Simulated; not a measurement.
**AlCo: optical spectrum from first principles**

What colour and refractive index does AlCo have at this level of theory?

Calculated with an electronic-structure code; DFT, PBE, plane-wave PAW, default files, scalar-relativistic, independent-particle optical response without local fields.

**1. The starting structure**

Symmetry: Pm-3m, No. 221, cubic system. Conventional cell: a = 2.819 Å, b = 2.819 Å, c = 2.819 Å, α = 90.00°, β = 90.00°, γ = 90.00°. Nearest to Co lie 8 Al at 2.44 Å. Al has 8 Co at 2.44 Å nearest. Farther neighbours are not listed.

**2. Ground state and bands**

The self-consistent density comes first; it also tells whether there is a gap, which decides the occupations and the need for a Drude term.

This step: DFT, PBE, plane-wave PAW, default files, scalar-relativistic, ground state.

File input.yaml:

```yaml
crystal:
  lattice:
    - [2.81940321, 0.0, 0.0]
    - [0.0, 2.81940321, 0.0]
    - [0.0, 0.0, 2.81940321]
  atoms:
    - { symbol: Co, position: [0.5, 0.5, 0.5] }
    - { symbol: Al, position: [0.0, 0.0, 0.0] }
kpoints:
  mp_grid: { grid: [8, 8, 8] }
  band_path:
    path:
      - [[0.0, 0.0, 0.0], [0.0, 0.5, 0.0], [0.5, 0.5, 0.0], [0.0, 0.0, 0.0], [0.5, 0.5, 0.5], [0.0, 0.5, 0.0]]
      - [[0.5, 0.5, 0.0], [0.5, 0.5, 0.5]]
    npoints: 10
scf:
  occupations: { method: fermi_dirac, width: 0.05 }
  n_extra_bands: 6
hamiltonian:
  xc: pbe
  pseudopotentials: { kind: paw }
output:
  forces: true
  stress: true
  populations: true
  write_bands: true
  write_density: true
  write_potential: true
  elf: true
  volumetric_format: npy
```

Command:

```bash
$ dft run input.yaml --threads 4 --pin off --max-ram 8192MiB --backend cpu --events-out ev --progress --plain --runs-dir out
```

Numbers of over 12 decimals in the logs are rounded to 6 here.

The program printed:

```text
scf.n_extra_bands = 6 over 10 filled bands (N_el = 20.0): the run solves 16 bands
Engine: dft, x86_64-unknown-linux-gnu
Pseudopotentials: kind: paw
Pseudopotential: Co, paw, valence charge 17, recommended cutoff 420 eV (normal), Co.paw
Pseudopotential: Al, paw, valence charge 3, recommended cutoff 420 eV (normal), Al.paw
Functional definition: PBE
  parameter kappa = 0.804
  parameter beta = 0.066725
  exchange = pbe_x(kappa = kappa, mu = beta*pi^2/3)
  correlation = pbe_c(beta = beta)
Crystal: 2 atoms, lattice volume = 22.412 Å³
Basis set: ecut = 420 eV, 461 PW (Γ), exchange–correlation on 40×40×40 points (8 copies of the dense FFT grid, shifted against one another)
Bands: 16, of which v1, the nominal top of the filled ones, is band 10 counted from 1 (9 counted from 0)
Symmetry: 48 space group operations
Space group: Pm-3m (ITA 221), of the structure as read, at distance tolerance 2.8e-5 Å
k-points: 35 of 512
Non-local potential: Co, projectors of the file, l = 0: 3, l = 1: 2, l = 2: 3, l = 3: 1
Non-local potential: Al, projectors of the file, l = 0: 2, l = 1: 2, l = 2: 1
PAW form: soft (Blöchl's): semilocal exchange-correlation on the pseudo side does not see the compensation charge
PAW one-centre angular grid: Co, 590 points (default); XC on 64 Gauss nodes
PAW one-centre angular grid: Al, 110 points (default); XC on 64 Gauss nodes
Initial density: superposition of atomic densities (neutral atoms: chi_scale 0, normalization atom), corrected by the library's trained network
Initial wavefunctions: pseudopotential atomic-orbital guess
Functional: x = pbe(κ = 0.804, μ = 0.219515), c = pbe(β = 0.066725)
SCF iter   1: F=—  HF=-5664.822741 eV  |F-HF|=—  |Δ(HF+E_count)|=         —  Δρ=1.16e-2  dr2=2.08e-2  ethr=1.77e-3  ⟨swp⟩=4.8  Hψ=2573  notcnv=0  defer=13
preconditioner: auto → none  [metal: Δε(μ)=0.090 eV  Ē_g=10.886 eV  σ=0.050 eV  W_gap=0.42  n_scr=6 (ndim 8)  ℏωp=27.2 eV  f_vac=0.000  D(μ)=0.87/eV (n_scr^D=6)  sad-step TF]
SCF iter   2: F=—  HF=-5664.821369 eV  |F-HF|=—  |Δ(HF+E_count)|=   1.37e-3  Δρ=6.49e-3  dr2=7.34e-3  ethr=1.04e-4  ⟨swp⟩=1.4  Hψ=861  notcnv=0  defer=28
SCF iter   3: F=—  HF=-5664.820562 eV  |F-HF|=—  |Δ(HF+E_count)|=   8.08e-4  Δρ=9.32e-4  dr2=1.42e-4  ethr=3.67e-5  ⟨swp⟩=1.1  Hψ=522  notcnv=0  defer=29
SCF iter   4: F=—  HF=-5664.820552 eV  |F-HF|=—  |Δ(HF+E_count)|=   9.91e-6  Δρ=1.74e-4  dr2=1.67e-6  ethr=7.11e-7  ⟨swp⟩=2.1  Hψ=638  notcnv=0  defer=29
SCF iter   5: F=—  HF=-5664.820632 eV  |F-HF|=—  |Δ(HF+E_count)|=   7.99e-5  Δρ=1.84e-5  dr2=2.85e-8  ethr=8.33e-9  ⟨swp⟩=2.5  Hψ=827  notcnv=0  defer=29
SCF iter   6: F=-5664.820632 eV  HF=-5664.820632 eV  |F-HF|=4.01e-10  |Δ(HF+E_count)|=   1.43e-9  Δρ=3.41e-6  dr2=7.91e-10  ethr=1.43e-10  ⟨swp⟩=8.5  Hψ=3197  notcnv=0
SCF 1 converged in 6 iterations: F = -5664.820632 eV  dr2 = 7.91e-10
  greatest PAW one-centre occupation: 1.000 electrons in one spin orbital (limit 2), on the Co atom at site 0 (counted from 0), in its partial waves of l = 1
NSCF: frozen V_eff on 62 k-points
SCF converged after 6 iterations
Free energy (F): -5664.820632 eV
Harris-Foulkes:  -5664.820632 eV  (|F-HF|=4.01e-10)
Internal energy: -5664.812880 eV  (E = F + TS)
E sigma→0 (E₀):  -5664.816756 eV
Entropy (-TS):   -0.007752 eV (-3.876 meV/atom)
Fermi energy:    15.051292 eV
--- Per-component energies (eV) ---
  E_band       = -274.295472
  E_kinetic    = 484.942783
  E_local      = -3632.305393  (includes V_loc(G=0)·N_el)
  E_nonlocal   = 466.541374
  E_hartree    = 1570.850250
  E_xc         = -201.388320
  E_vxc        = -237.664285  (∫ρ·V_xc dr)
  E_paw        = -1985.405421  (= ΣΔE_a)
  E_vpaw       = -497.512494  (= ΣTr[D̂ρ^β])
  E_aug_tail   = 0.000109  (compensation charges beyond the density's cutoff)
  E_ewald      = -2368.048262
  E_smearing   = -0.007752  (= −TS)
  E_closure    = -0.000000  (closes the sum)
  Σ components = -5664.820632   (vs F -5664.820632, Δ=0.00e0)
--- Forces (eV/Å), atoms counted from 1 ---
  atom   1  Co     0.00000000    -0.00000000     0.00000000
  atom   2  Al    -0.00000000    -0.00000000    -0.00000000
  max |Σ_I F_I| component: 9.94e-29 eV/Å
--- Stress (GPa, compression-positive) ---
        6.717882      -0.000000       0.000000
        0.000000       6.717882       0.000000
        0.000000       0.000000       6.717882
  P = ⅓ Tr σ = 6.7179 GPa (67.179 kbar)
--- Band table (eV; the first three rows and the last of 35) ---
  k-point 0: bands = [... 6 lower, 11.9284, 14.1749, 14.1749, 14.1749, 21.1572, 21.1572, 21.1572, 23.8824, ... 2 higher]
  k-point 1: bands = [... 6 lower, 12.0130, 14.0163, 14.0163, 14.1922, 19.0508, 21.5713, 21.5713, 23.8306, ... 2 higher]
  k-point 2: bands = [... 6 lower, 12.2262, 13.6732, 13.6732, 14.2343, 16.6422, 22.6866, 22.6866, 23.6873, ... 2 higher]
  k-point 34: bands = [... 6 lower, 10.9460, 14.8531, 14.8531, 17.3905, 17.3905, 17.3905, 19.4665, 20.5682, ... 2 higher]
--- Löwdin populations: 2 sites ---
  site symbol       q [e]
     0     Co     16.6288
     1     Al      3.1887
  spilling = 0.009125 (of n_electrons = 20.000000)
```

Wall time 1.2 s (4 threads of Intel Xeon 6975P-C (Granite Rapids), shared host); peak memory 0.35 GiB.

Reading the cycles: dr2 is the Hartree energy of the density residual (eV), the measure of convergence; HF is the Harris–Foulkes estimate of the energy, which meets the free energy F at convergence.

This run has no spin polarisation, although Co can carry a moment.

This step gave:

* free energy: -5664.8206 eV
* Fermi energy: 15.05 eV
* electrons: 20
* symmetry operations: 48
* pressure: 6.718 GPa
* volume: 22.41 Å³
* gap on the path: 0 eV

There are states at the Fermi level within the smearing, so the occupations stay smeared and the carriers get a Drude term. The cell is left with a pressure of 6.7 GPa, as it stands unrelaxed at this level.

The electronic bands at the labelled points (eV, zero at the Fermi level; # counts the bands kept):

```
    point     #3     #4     #5     #6     #7    #8     #9    #10
        Γ  -3.12  -0.88  -0.88  -0.88   6.11  6.11   6.11   8.83
  halfway  -2.83  -1.38  -1.38  -0.82   1.59  7.63   7.63   8.64
        X  -2.50  -1.79  -1.79  -0.76   0.20  8.38  10.70  10.70
  halfway  -2.28  -2.20  -1.69  -1.20   0.14  5.65   5.70  12.37
        M  -2.77  -2.77  -1.58  -1.58  -0.24  2.50   3.67  13.11
  halfway  -3.03  -1.87  -1.34  -1.23   1.74  3.55   9.08   9.47
        Γ  -3.12  -0.88  -0.88  -0.88   6.11  6.11   6.11   8.83
  halfway  -2.99  -1.83  -1.66  -1.66   3.05  3.05   5.15  10.97
        R  -4.11  -0.20  -0.20   2.34   2.34  2.34   4.42   5.52
  halfway  -3.05  -1.83  -1.63  -0.70   0.27  6.14   6.14   6.96
        X  -2.50  -1.79  -1.79  -0.76   0.20  8.38  10.70  10.70
jump to M  -2.77  -2.77  -1.58  -1.58  -0.24  2.50   3.67  13.11
  halfway  -3.66  -2.01  -0.22   0.15   0.15  2.51   3.83   8.55
        R  -4.11  -0.20  -0.20   2.34   2.34  2.34   4.42   5.52
```

The electronic bands as a text plot (rows in eV, shown from -8.0 to 5.5 only):

```
    5.2 |           *           *    ******   **  **
    4.7 | *         **   *     **   *      ***** *
    4.1 |             * *     *      **         * *          ****
    3.5 |  *         * *   *** *       *                  ***
    3.0 |             * ***             ***      *
    2.4 |              *      *            ******         *******
    1.9 |   *                *                  *              *
    1.3 |                  **                *   *            *
    0.7 |    **           *                       *
    0.2 |      ********  *                         *******   *
   -0.4 |              **                   ****** *      *******
   -1.0 |***********         ********      **    ** ****** *  *
   -1.5 |   ********************     ******        ********
   -2.1 |        ******  *****          *           *****    *
   -2.6 |   *******  ******            *             * ******
   -3.2 |***           *   ************ ***        **     ***
   -3.8 |   **          *****              ***  ***          ***
   -4.3 |     *       *                      ***** *          ***
   -4.9 |           **                      *     * *      ***
   -5.5 |             ***                  *       ***    *
   -6.0 |      *   ***   *                           **
   -6.6 |       ****                     **           ****
   -7.2 |       **        *                              *
   -7.7 |      *                        *
         Γ      X      M          Γ            R        X|M     R
```

Valence density in the ac plane at fractional y = 0.000, with atoms of Al within 0.2 Å of it. It is the smooth field of the valence electrons, not physical close to the nuclei.

Ten even steps from '_' (0.06 e/Å³) to '@' (0.27 e/Å³):
```
______--**%%%%%%%%%%%%**--____
____::++##@@%%%%%%%%@@##++::__
::--++##@@@@@@%%%%@@@@@@##++--
****##@@@@@@@@@@@@@@@@@@@@##**
%%%%@@@@@@@@@@@@@@@@@@@@@@@@%%
%%%%%%@@@@@@@@@@@@@@@@@@@@%%%%
%%%%%%%%@@@@@@@@@@@@@@@@%%%%%%
%%%%%%%%@@@@@@@@@@@@@@@@%%%%%%
%%%%%%@@@@@@@@@@@@@@@@@@@@%%%%
%%%%@@@@@@@@@@@@@@@@@@@@@@@@%%
****##@@@@@@@@@@@@@@@@@@@@##**
::--++##@@@@@@%%%%@@@@@@##++--
____::++##@@%%%%%%%%@@##++::__
______--**%%%%%%%%%%%%**--____
______::**%%%%%%%%%%%%**::____
```
Atoms in or near the plane, at fractional coordinates: Al at (0.00, 0.00).

ELF in the ac plane at fractional y = 0.000, with atoms of Al within 0.2 Å of it. It is the smooth field of the valence electrons, not physical close to the nuclei.

Ten even steps from '_' (0.01) to '@' (0.52):
```
..____..++%%@@@@@@@@%%++..____
______--##@@@@@@@@@@@@##--____
__..--**@@@@@@@@@@@@@@@@**--..
==++##@@@@@@@@%%%%@@@@@@@@##++
%%%%@@@@@@@@%%%%%%%%@@@@@@@@%%
@@@@@@@@@@%%%%%%%%%%%%@@@@@@@@
@@@@@@@@%%%%%%%%%%%%%%%%@@@@@@
@@@@@@@@%%%%%%%%%%%%%%%%@@@@@@
@@@@@@@@@@%%%%%%%%%%%%@@@@@@@@
%%%%@@@@@@@@%%%%%%%%@@@@@@@@%%
==++##@@@@@@@@%%%%@@@@@@@@##++
__..--**@@@@@@@@@@@@@@@@**--..
______--##@@@@@@@@@@@@##--____
..____..++%%@@@@@@@@%%++..____
::..____==%%@@@@@@@@%%==____..
```
Atoms in or near the plane, at fractional coordinates: Al at (0.00, 0.00).

**3. Spectrum**

The spectrum is a sum over vertical transitions between filled and empty bands at the fixed density, so many empty bands are needed.

This step: DFT, PBE, plane-wave PAW, default files, scalar-relativistic, independent-particle optical response without local fields.

input.yaml, the sections that differ from step 2:

```yaml
kpoints:
  mp_grid: { grid: [10, 10, 10] }
scf:
  occupations: { method: fermi_dirac, width: 0.05 }
output:
  optics:
    e_range: [0, 20]
    de: 0.05
    sigma: 0.15
    drude_damping: 0.1
    nscf_kmesh: { grid: [12, 12, 12] }
    bands: { spectra_wanted_up_to: 20 }
# crystal, hamiltonian: as in step 2
```

The program printed:

```text
[...]
Crystal: 2 atoms, lattice volume = 22.412 Å³
Basis set: ecut = 420 eV, 461 PW (Γ)
Bands: 14, of which v1, the nominal top of the filled ones, is band 10 counted from 1 (9 counted from 0)
Symmetry: 48 space group operations
[...]
k-points: 56 of 1000
[...]
SCF iter   1: F=—  HF=-5664.829784 eV  |F-HF|=—  |Δ(HF+E_count)|=         —  Δρ=1.16e-2  dr2=2.08e-2  ethr=1.77e-3  ⟨swp⟩=4.6  Hψ=3716  notcnv=0
[...]
SCF iter   7: F=-5664.827496 eV  HF=-5664.827496 eV  |F-HF|=3.64e-12  |Δ(HF+E_count)|=  1.82e-11  Δρ=1.50e-7  dr2=3.63e-12  ethr=1.00e-12  ⟨swp⟩=2.1  Hψ=2133  notcnv=0
SCF 1 converged in 7 iterations: F = -5664.827496 eV  dr2 = 3.63e-12
[...]
NSCF: frozen V_eff on 84 k-points
output.optics: what the bands over the 26 summed would add to eps1, eps2 and the energy-loss function is held between a lower and an upper bound (8 Lanczos steps). eps1, eps2 and their loss function (loss_summed_bands) are given on every row as the summed bands alone make them. Along an axis, on a row where the two bounds hold the loss function to about 1 % of the greater of itself and 0.5 % of |1/eps|, its cell (loss_completed) is given, with the completed eps1 and eps2 that it is formed of (a cell that is left empty reads nan in the table and null in the record). The two bounds hold it so along every axis on all 400 rows up to 20.000 eV. [rest of the remark cut]
SCF converged after 7 iterations
Free energy (F): -5664.827496 eV
[...]
Internal energy: -5664.821890 eV  (E = F + TS)
E sigma→0 (E₀):  -5664.824693 eV
Entropy (-TS):   -0.005606 eV (-2.803 meV/atom)
Fermi energy:    15.048871 eV
[...]
--- Band table (eV; the first three rows and the last of 56) ---
  k-point 0: bands = [... 6 lower, 11.9267, 14.1724, 14.1724, 14.1724, 21.1570, 21.1570, 21.1570, 23.8816]
  k-point 1: bands = [... 6 lower, 11.9816, 14.0677, 14.0677, 14.1836, 19.6021, 21.4250, 21.4250, 23.8484]
  k-point 2: bands = [... 6 lower, 12.1295, 13.8146, 13.8146, 14.2133, 17.4905, 22.1708, 22.1708, 23.7528]
  k-point 55: bands = [... 6 lower, 10.9446, 14.8504, 14.8504, 17.3905, 17.3905, 17.3905, 19.4660, 20.5666]
```

The job ended after 7.7 s (4 threads; peak memory 1.1 GiB).

This step gave:

```
main peak of the optical conductivity above 1 eV, first axis : 5.012 eV
Drude plasma energy, first axis                              : 4.027 eV
bands summed                                                 : 26
spectra valid up to                                          : 27.40 eV
program's estimate of the k-sum error in Im epsilon          : 0.06 %
electrons in the f-sum                                       : 9.015
```

The Im ε, any direction has structure finer than the step of the table below, so its rows give means over 1 eV, whole bins alone (the curve runs from 0.3 to 20 eV). Peaks (eV: height): 5.0: 19.2, 6.5: 12.3.

Im ε, any direction against photon energy; means over each step:

| photon energy (eV) | Im ε, any direction |
| --- | --- |
| 1 | 32.6 |
| 2 | 16.4 |
| 3 | 8.41 |
| 4 | 4.74 |
| 5 | 12.3 |
| 6 | 9.70 |
| 7 | 9.82 |
| 8 | 6.77 |
| 9 | 5.97 |
| 10 | 3.65 |
| 11 | 2.73 |
| 12 | 1.99 |
| 13 | 1.35 |
| 14 | 1.08 |
| 15 | 0.899 |
| 16 | 0.850 |
| 17 | 0.666 |
| 18 | 0.691 |
| 19 | 0.663 |

(Part 1 of 2 ends here.)

[Logs are printed without paths, hosts, clocks, repeated set-up lines and the standing remarks that a program may print on its own settings, such as how far it seeks lower states.]

[Hosts, paths, dates, database ids (printed as entryN), source tags and the programs' standing remarks are cut or masked in the printed files.]
